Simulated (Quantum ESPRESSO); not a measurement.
# Wannier-interpolated electron–phonon scattering in Al (Fm-3m), part 2 of 5

Aim: the electron–phonon coupling and the phonon-limited resistivity of Al (Fm-3m), by Wannier interpolation to fine meshes.

Quantum ESPRESSO 7.5; DFT LDA, scalar-relativistic, plane waves, PseudoDojo 0.4.1 norm-conserving pseudopotentials.

So far. Step 2 (Relaxation): The volume ends at 15.73 Å³ an atom, -5.3 % from the start. Step 3 (Ground state): The Fermi level lies at 8.207 eV and the pressure is 0.02 GPa.

## 4. Phonons on the coarse mesh

ph.x gives the dynamical matrices and the changes of the potential on a coarse q mesh, which EPW interpolates.

ph.in reads:

```
phonons
&inputph
   prefix = 'x'
   outdir = './tmp'
   tr2_ph = 1.0d-14
   fildyn = 'x.dyn'
   fildvscf = 'dvscf'
   ldisp = .true.
   nq1 = 6
   nq2 = 6
   nq3 = 6
   alpha_mix(1) = 0.5
   amass(1) = 26.9815
/
```

On the command line:

```console
OMP_NUM_THREADS=1 mpirun -n 16 ph.x -nk 16 -in ph.in > ph.out
```

The program printed:

```text
[banner, memory and clock lines left out]
Program PHONON v.7.5

     ./tmp/x.save/

     IMPORTANT: XC functional enforced from input :
     Exchange-correlation= PW
                           (   1   4   0   0   0   0   0)
     Any further DFT definition will be discarded
     Please, verify this is what you really want

     G-vector sticks info

     Reading collected, re-writing distributed wavefunctions in ./tmp/

     Dynamical matrices for ( 6, 6, 6)  uniform grid of q-points
     (  16 q-points):
       N         xq(1)         xq(2)         xq(3)
       1   0.000000000   0.000000000   0.000000000
       2   0.117851130   0.117851130  -0.117851130
       3   0.235702260   0.235702260  -0.235702260
       4  -0.353553391  -0.353553391   0.353553391
       5   0.235702260   0.000000000  -0.000000000
       6   0.353553391   0.117851130  -0.117851130
       7  -0.235702260  -0.471404521   0.471404521
       8  -0.117851130  -0.353553391   0.353553391
       9   0.000000000  -0.235702260   0.235702260
      10   0.471404521   0.000000000  -0.000000000
      11  -0.117851130  -0.589255651   0.589255651
      12  -0.000000000  -0.471404521   0.471404521
      13  -0.707106781   0.000000000   0.000000000
      14  -0.235702260  -0.471404521   0.707106781
      15  -0.117851130  -0.353553391   0.589255651
      16  -0.707106781   0.235702260   0.000000000

     Number and degeneracy of irreps per q-point
       N         xq(1)         xq(2)         xq(3)   N irreps
       1   0.000000000   0.000000000   0.000000000       1
        3
       2   0.117851130   0.117851130  -0.117851130       2
        1   2
       3   0.235702260   0.235702260  -0.235702260       2
        1   2
       4  -0.353553391  -0.353553391   0.353553391       2
        1   2
       5   0.235702260   0.000000000  -0.000000000       2
        1   2
       6   0.353553391   0.117851130  -0.117851130       3
     No degeneracy
       7  -0.235702260  -0.471404521   0.471404521       3
     No degeneracy
       8  -0.117851130  -0.353553391   0.353553391       3
     No degeneracy
       9   0.000000000  -0.235702260   0.235702260       3
     No degeneracy
      10   0.471404521   0.000000000  -0.000000000       2
        1   2
      11  -0.117851130  -0.589255651   0.589255651       3
     No degeneracy
      12  -0.000000000  -0.471404521   0.471404521       3
     No degeneracy
      13  -0.707106781   0.000000000   0.000000000       2
        1   2
      14  -0.235702260  -0.471404521   0.707106781       3
     No degeneracy
      15  -0.117851130  -0.353553391   0.589255651       3
     No degeneracy
      16  -0.707106781   0.235702260   0.000000000       3
     No degeneracy

     Saving dvscf to file. Distribute only q points, not irreducible representations.

     Calculation of q =    0.0000000   0.0000000   0.0000000

     phonons

     bravais-lattice index     =            0
     lattice parameter (alat)  =       5.3144  a.u.
     unit-cell volume          =     106.1324 (a.u.)^3
     number of atoms/cell      =            1
     number of atomic types    =            1
     kinetic-energy cut-off    =      44.0000  Ry
     charge density cut-off    =     176.0000  Ry
     convergence threshold     =      1.0E-14
     beta                      =       0.5000
     number of iterations used =            4
     Exchange-correlation= PW
                           (   1   4   0   0   0   0   0)

     celldm(1)=    5.31440  celldm(2)=    0.00000  celldm(3)=    0.00000
     celldm(4)=    0.00000  celldm(5)=    0.00000  celldm(6)=    0.00000

     crystal axes: (cart. coord. in units of alat)
               a(1) = (  0.0000  0.7071  0.7071 )
               a(2) = (  0.7071  0.0000  0.7071 )
               a(3) = (  0.7071  0.7071  0.0000 )

     reciprocal axes: (cart. coord. in units 2 pi/alat)
               b(1) = ( -0.7071  0.7071  0.7071 )
               b(2) = (  0.7071 -0.7071  0.7071 )
               b(3) = (  0.7071  0.7071 -0.7071 )

     Atoms inside the unit cell:

     Cartesian axes

     site n.  atom      mass           positions (alat units)
        1  Al     26.9815   tau(    1) = (    0.00000    0.00000    0.00000  )

     Computing dynamical matrix for
                    q = (   0.0000000   0.0000000   0.0000000 )

     49 Sym.Ops. (with q -> -q+G )

     G cutoff =  125.9104  (   4279 G-vectors)     FFT grid: ( 24, 24, 24)

     number of k points=   195  Marzari-Vanderbilt smearing, width (Ry)=  0.0200

     PseudoPot. # 1 for Al read from file:
     ./pseudo/Al.upf
     Pseudo is Norm-conserving + core correction, Zval =  3.0
     Using radial grid of 1854 points,  6 beta functions with:
                l(1) =   0
                l(2) =   0
                l(3) =   1
                l(4) =   1
                l(5) =   2
                l(6) =   2

     Mode symmetry, O_h (m-3m)  point group:

     Atomic displacements:
     There are    1 irreducible representations

     Representation     1      3 modes -  To be done

     Alpha used in Ewald sum =   2.0000

     Representation #   1 modes #   1   2   3

     Self-consistent Calculation

     Pert. #  1: Fermi energy shift (Ry) =    -2.8865E-25     3.1347E-38
     Pert. #  2: Fermi energy shift (Ry) =    -7.5825E-25    -3.1347E-37
     Pert. #  3: Fermi energy shift (Ry) =     2.7573E-25    -1.5673E-37

      thresh= 1.000E-02 alpha_mix =  0.500 |ddv_scf|^2 =  2.437E-08

     Pert. #  1: Fermi energy shift (Ry) =    -2.9296E-25    -2.4489E-40
     Pert. #  2: Fermi energy shift (Ry) =     5.5145E-25     2.4489E-40
     Pert. #  3: Fermi energy shift (Ry) =     1.0512E-24     1.2245E-40

      thresh= 1.561E-05 alpha_mix =  0.500 |ddv_scf|^2 =  4.296E-09

     Pert. #  1: Fermi energy shift (Ry) =     3.9636E-25    -2.4489E-40
     Pert. #  2: Fermi energy shift (Ry) =    -9.9951E-25     3.0612E-40
     Pert. #  3: Fermi energy shift (Ry) =    -8.0995E-25     9.1835E-41

      thresh= 6.554E-06 alpha_mix =  0.500 |ddv_scf|^2 =  2.323E-11

     Pert. #  1: Fermi energy shift (Ry) =     2.0680E-25     1.3393E-41
     Pert. #  2: Fermi energy shift (Ry) =    -4.1359E-25     5.5484E-41
     Pert. #  3: Fermi energy shift (Ry) =     3.9636E-25    -1.9132E-42

      thresh= 4.820E-07 alpha_mix =  0.500 |ddv_scf|^2 =  5.544E-14

     Pert. #  1: Fermi energy shift (Ry) =    -1.2063E-25     4.7831E-42
     Pert. #  2: Fermi energy shift (Ry) =     2.5160E-24    -2.8699E-42
     Pert. #  3: Fermi energy shift (Ry) =    -8.6165E-26     9.5662E-43

      thresh= 2.355E-08 alpha_mix =  0.500 |ddv_scf|^2 =  9.030E-15

     End of self-consistent calculation

     Convergence has been achieved

     Number of q in the star =    1
[...]
Convergence has been achieved

     Representation #   3 mode #   3

     Self-consistent Calculation

[...]
End of self-consistent calculation

     Convergence has been achieved

     Number of q in the star =   24
     List of q in the star:
[...]
Diagonalizing the dynamical matrix

     q = (   -0.117851130  -0.353553391   0.589255651 )

 **************************************************************************
     freq (    1) =       5.768966 [THz] =     192.431988 [cm-1]
     freq (    2) =       7.484263 [THz] =     249.648138 [cm-1]
     freq (    3) =       8.697043 [THz] =     290.102120 [cm-1]
 **************************************************************************

     Mode symmetry, C_2  (2)    point group:

     freq (   1-   1) =        192.4  [cm-1]   --> B
     freq (   2-   2) =        249.6  [cm-1]   --> A
     freq (   3-   3) =        290.1  [cm-1]   --> B

     Calculation of q =   -0.7071068   0.2357023   0.0000000

     G-vector sticks info

     Title:
     phonons

     bravais-lattice index     =            0
     lattice parameter (alat)  =       5.3144  a.u.
     unit-cell volume          =     106.1324 (a.u.)^3
     number of atoms/cell      =            1
     number of atomic types    =            1
     number of electrons       =         3.00
     number of Kohn-Sham states=            6
     kinetic-energy cutoff     =      44.0000  Ry
     charge density cutoff     =     176.0000  Ry
     Exchange-correlation= PW
                           (   1   4   0   0   0   0   0)

     celldm(1)=   5.314401  celldm(2)=   0.000000  celldm(3)=   0.000000
     celldm(4)=   0.000000  celldm(5)=   0.000000  celldm(6)=   0.000000

     crystal axes: (cart. coord. in units of alat)
               a(1) = (   0.000000   0.707107   0.707107 )
               a(2) = (   0.707107   0.000000   0.707107 )
               a(3) = (   0.707107   0.707107   0.000000 )

     reciprocal axes: (cart. coord. in units 2 pi/alat)
               b(1) = ( -0.707107  0.707107  0.707107 )
               b(2) = (  0.707107 -0.707107  0.707107 )
               b(3) = (  0.707107  0.707107 -0.707107 )

     PseudoPot. # 1 for Al read from file:
     ./pseudo/Al.upf
     Pseudo is Norm-conserving + core correction, Zval =  3.0
     Using radial grid of 1854 points,  6 beta functions with:
                l(1) =   0
                l(2) =   0
                l(3) =   1
                l(4) =   1
                l(5) =   2
                l(6) =   2

     atomic species   valence    mass     pseudopotential
     Al                3.00    26.98150     Al( 1.00)

     48 Sym. Ops., with inversion, found

   Cartesian axes

     site n.     atom                  positions (alat units)
         1        Al     tau(   1) = (   0.0000000   0.0000000   0.0000000  )

     number of k points=  3258  Marzari-Vanderbilt smearing, width (Ry)=  0.0200

     Number of k-points >= 100: set verbosity='high' to print them.

     Dense  grid:     4279 G-vectors     FFT dimensions: (  24,  24,  24)

     The potential is recalculated from file :
     ./tmp/_ph0/x.q_16/x.save/charge-density

     Starting wfcs are    4 atomic +    2 random wfcs

     Band Structure Calculation
     Davidson diagonalization with overlap

     ethr =  3.33E-10,  avg # of iterations = 18.9

     End of band structure calculation

     Number of k-points >= 100: set verbosity='high' to print the bands.

     the Fermi energy is     8.2065 ev

     Writing config to output data dir ./tmp/_ph0/x.q_16/x.save/ :
     XML data file

     phonons

     bravais-lattice index     =            0
     lattice parameter (alat)  =       5.3144  a.u.
     unit-cell volume          =     106.1324 (a.u.)^3
     number of atoms/cell      =            1
     number of atomic types    =            1
     kinetic-energy cut-off    =      44.0000  Ry
     charge density cut-off    =     176.0000  Ry
     convergence threshold     =      1.0E-14
     beta                      =       0.5000
     number of iterations used =            4
     Exchange-correlation= PW
                           (   1   4   0   0   0   0   0)

     celldm(1)=    5.31440  celldm(2)=    0.00000  celldm(3)=    0.00000
     celldm(4)=    0.00000  celldm(5)=    0.00000  celldm(6)=    0.00000

     crystal axes: (cart. coord. in units of alat)
               a(1) = (  0.0000  0.7071  0.7071 )
               a(2) = (  0.7071  0.0000  0.7071 )
               a(3) = (  0.7071  0.7071  0.0000 )

     reciprocal axes: (cart. coord. in units 2 pi/alat)
               b(1) = ( -0.7071  0.7071  0.7071 )
               b(2) = (  0.7071 -0.7071  0.7071 )
               b(3) = (  0.7071  0.7071 -0.7071 )

     Atoms inside the unit cell:

     Cartesian axes

     site n.  atom      mass           positions (alat units)
        1  Al     26.9815   tau(    1) = (    0.00000    0.00000    0.00000  )

     Computing dynamical matrix for
                    q = (  -0.7071068   0.2357023   0.0000000 )

      4 Sym.Ops. (no q -> -q+G )

     G cutoff =  125.9104  (   4279 G-vectors)     FFT grid: ( 24, 24, 24)

     number of k points=  3258  Marzari-Vanderbilt smearing, width (Ry)=  0.0200

     PseudoPot. # 1 for Al read from file:
     ./pseudo/Al.upf
     Pseudo is Norm-conserving + core correction, Zval =  3.0
     Using radial grid of 1854 points,  6 beta functions with:
                l(1) =   0
                l(2) =   0
                l(3) =   1
                l(4) =   1
                l(5) =   2
                l(6) =   2

     Mode symmetry, C_2v (mm2)  point group:

     Atomic displacements:
     There are    3 irreducible representations

     Representation     1      1 modes -  To be done

     Representation     2      1 modes -  To be done

     Representation     3      1 modes -  To be done

     Alpha used in Ewald sum =   2.0000

     Representation #   1 mode #   1

     Self-consistent Calculation

[...]
End of self-consistent calculation

     Convergence has been achieved

     Representation #   2 mode #   2

     Self-consistent Calculation

[...]
thresh= 8.492E-08 alpha_mix =  0.500 |ddv_scf|^2 =  4.470E-15

     End of self-consistent calculation

     Convergence has been achieved

     Representation #   3 mode #   3

     Self-consistent Calculation

      thresh= 1.000E-02 alpha_mix =  0.500 |ddv_scf|^2 =  1.222E-06

      thresh= 1.106E-04 alpha_mix =  0.500 |ddv_scf|^2 =  3.640E-08

      thresh= 1.908E-05 alpha_mix =  0.500 |ddv_scf|^2 =  5.670E-09

      thresh= 7.530E-06 alpha_mix =  0.500 |ddv_scf|^2 =  1.914E-11

      thresh= 4.375E-07 alpha_mix =  0.500 |ddv_scf|^2 =  5.872E-14

      thresh= 2.423E-08 alpha_mix =  0.500 |ddv_scf|^2 =  1.125E-14

      thresh= 1.060E-08 alpha_mix =  0.500 |ddv_scf|^2 =  1.417E-18

     End of self-consistent calculation

     Convergence has been achieved

     Number of q in the star =   12
     List of q in the star:
[...]
5  -0.000000000  -0.235702260  -0.707106781
          6   0.235702260  -0.000000000  -0.707106781
          7  -0.235702260  -0.000000000   0.707106781
          8   0.000000000  -0.707106781  -0.235702260
          9  -0.000000000  -0.707106781   0.235702260
         10   0.235702260   0.707106781  -0.000000000
         11  -0.235702260   0.707106781   0.000000000
         12   0.000000000   0.235702260   0.707106781

     Diagonalizing the dynamical matrix

     q = (   -0.707106781   0.235702260   0.000000000 )

 **************************************************************************
     freq (    1) =       6.571138 [THz] =     219.189582 [cm-1]
     freq (    2) =       7.028541 [THz] =     234.446898 [cm-1]
     freq (    3) =       9.046075 [THz] =     301.744573 [cm-1]
 **************************************************************************

     Mode symmetry, C_2v (mm2)  point group:

     freq (   1-   1) =        219.2  [cm-1]   --> A_1  D_1  S_1
     freq (   2-   2) =        234.4  [cm-1]   --> B_2  D_4  S_4
     freq (   3-   3) =        301.7  [cm-1]   --> B_1  D_3  S_3
```

The job ended after 4.8 min (16 MPI ranks of Arm Neoverse V2, shared host).

This step gave:

```yaml
lowest_frequency_off_the_zone_centre: 80.42 cm⁻¹
largest_magnitude_of_the_acoustic_modes_at_the_zone_centre_before_the_sum_rule: 1.406 cm⁻¹
```

Frequencies at the irreducible wavevectors:

```tsv
q1	q2	q3	star	mode 1 (cm⁻¹)	mode 2 (cm⁻¹)	mode 3 (cm⁻¹)
0	0	0	1	-1.4	-1.4	-1.4
0	0	0.1667	8	80.4	80.4	156.9
0	0	0.3333	8	137.7	137.7	276.3
0	0	0.5	4	144.5	144.5	331.8
0	0.1667	0.1667	6	97.8	97.8	167.2
0	0.1667	0.3333	24	143.6	160	254
0	0.1667	0.5	24	161	200.3	312.4
0	0.1667	-0.3333	24	159	202.1	299.6
0	0.1667	-0.1667	12	123.6	148.1	229.8
0	0.3333	0.3333	6	170.5	170.5	289.5
0	0.3333	0.5	24	191.1	226.2	307.2
0	0.3333	-0.3333	12	187.5	280.8	287.3
0	0.5	0.5	3	199.7	199.7	328.3
0.1667	0.3333	0.5	24	180.7	215.8	291.1
0.1667	0.3333	-0.3333	24	192.4	249.6	290.1
0.1667	0.5	-0.3333	12	219.2	234.4	301.7
```

The lowest mode off the zone centre lies at 80.4 cm⁻¹ and the highest of all solved modes at 332 cm⁻¹, so the solved wavevectors are stable. The acoustic modes at the centre lie within 1.4 cm⁻¹ of zero before the sum rule is imposed.

## 5. Bands for the check

Bands on a path serve later as the test of the Wannier interpolation; inside the frozen window, points that lie on the coarse mesh match by construction, and those between them test it.

bands.in reads:

```
&control
   calculation = 'bands'
   prefix = 'x'
   outdir = './tmp'
   pseudo_dir = './pseudo'
   verbosity = 'high'
/
&system
   ibrav = 0
   nat = 1
   ntyp = 1
   ecutwfc = 44.0
   occupations = 'smearing'
   smearing = 'mv'
   degauss = 0.02
   nbnd = 15
/
&electrons
   conv_thr = 1.0d-10
/
ATOMIC_SPECIES
 Al     26.9815  Al.upf
CELL_PARAMETERS angstrom
     0.000000000    1.988568200    1.988568200
     1.988568200    0.000000000    1.988568200
     1.988568200    1.988568200    0.000000000
ATOMIC_POSITIONS crystal
 Al     0.000000000   0.000000000   0.000000000
K_POINTS crystal
45
 0.37500000 0.37500000 0.75000000 0.02222222
 0.35000000 0.35000000 0.70000000 0.02222222
 0.32500000 0.32500000 0.65000000 0.02222222
 0.30000000 0.30000000 0.60000000 0.02222222
[the list of k-points goes on]
```

On the command line:

```console
OMP_NUM_THREADS=1 mpirun -n 16 pw.x -nk 16 -in bands.in > bands.out
```

The program printed:

```text
[banner, memory and clock lines left out]
[...]
number of Kohn-Sham states=           15
     number of k points=    45  Marzari-Vanderbilt smearing, width (Ry)=  0.0200
```

It took 1.1 s on 16 MPI ranks.

## 6. States on the coarse mesh

Wannier functions need the states on a full uniform k mesh, and the couplings need it to be a multiple of the q mesh.

nscf.in reads:

```
&control
   calculation = 'nscf'
   prefix = 'x'
   outdir = './tmp'
   pseudo_dir = './pseudo'
   verbosity = 'high'
/
&system
   ibrav = 0
   nat = 1
   ntyp = 1
   ecutwfc = 44.0
   occupations = 'smearing'
   smearing = 'mv'
   degauss = 0.02
   nbnd = 15
/
&electrons
   conv_thr = 1.0d-11
/
ATOMIC_SPECIES
 Al     26.9815  Al.upf
CELL_PARAMETERS angstrom
     0.000000000    1.988568200    1.988568200
     1.988568200    0.000000000    1.988568200
     1.988568200    1.988568200    0.000000000
ATOMIC_POSITIONS crystal
 Al     0.000000000   0.000000000   0.000000000
K_POINTS crystal
1728
 0.00000000 0.00000000 0.00000000 0.00057870
 0.00000000 0.00000000 0.08333333 0.00057870
 0.00000000 0.00000000 0.16666667 0.00057870
 0.00000000 0.00000000 0.25000000 0.00057870
[the list of k-points goes on]
```

On the command line:

```console
OMP_NUM_THREADS=1 mpirun -n 16 pw.x -nk 16 -in nscf.in > nscf.out
```

The program printed:

```text
[banner, memory and clock lines left out]
[...]
number of Kohn-Sham states=           15
     the Fermi energy is     8.1039 ev
```

Run time: 12 s. Hardware: 16 MPI ranks.

Numbers from this step:

| Property | Result |
| --- | --- |
| Fermi energy | 8.104 eV |

[end of part 2 of 5]

[The logs of pw.x and epw.x are selected lines.]

[Logs are printed without paths, hosts, clocks, repeated set-up lines and the standing remarks that a program may print on its own settings, such as how far it seeks lower states.]

[Hosts, paths, dates, database ids (printed as entryN), source tags and the programs' standing remarks are cut or masked in the printed files.]
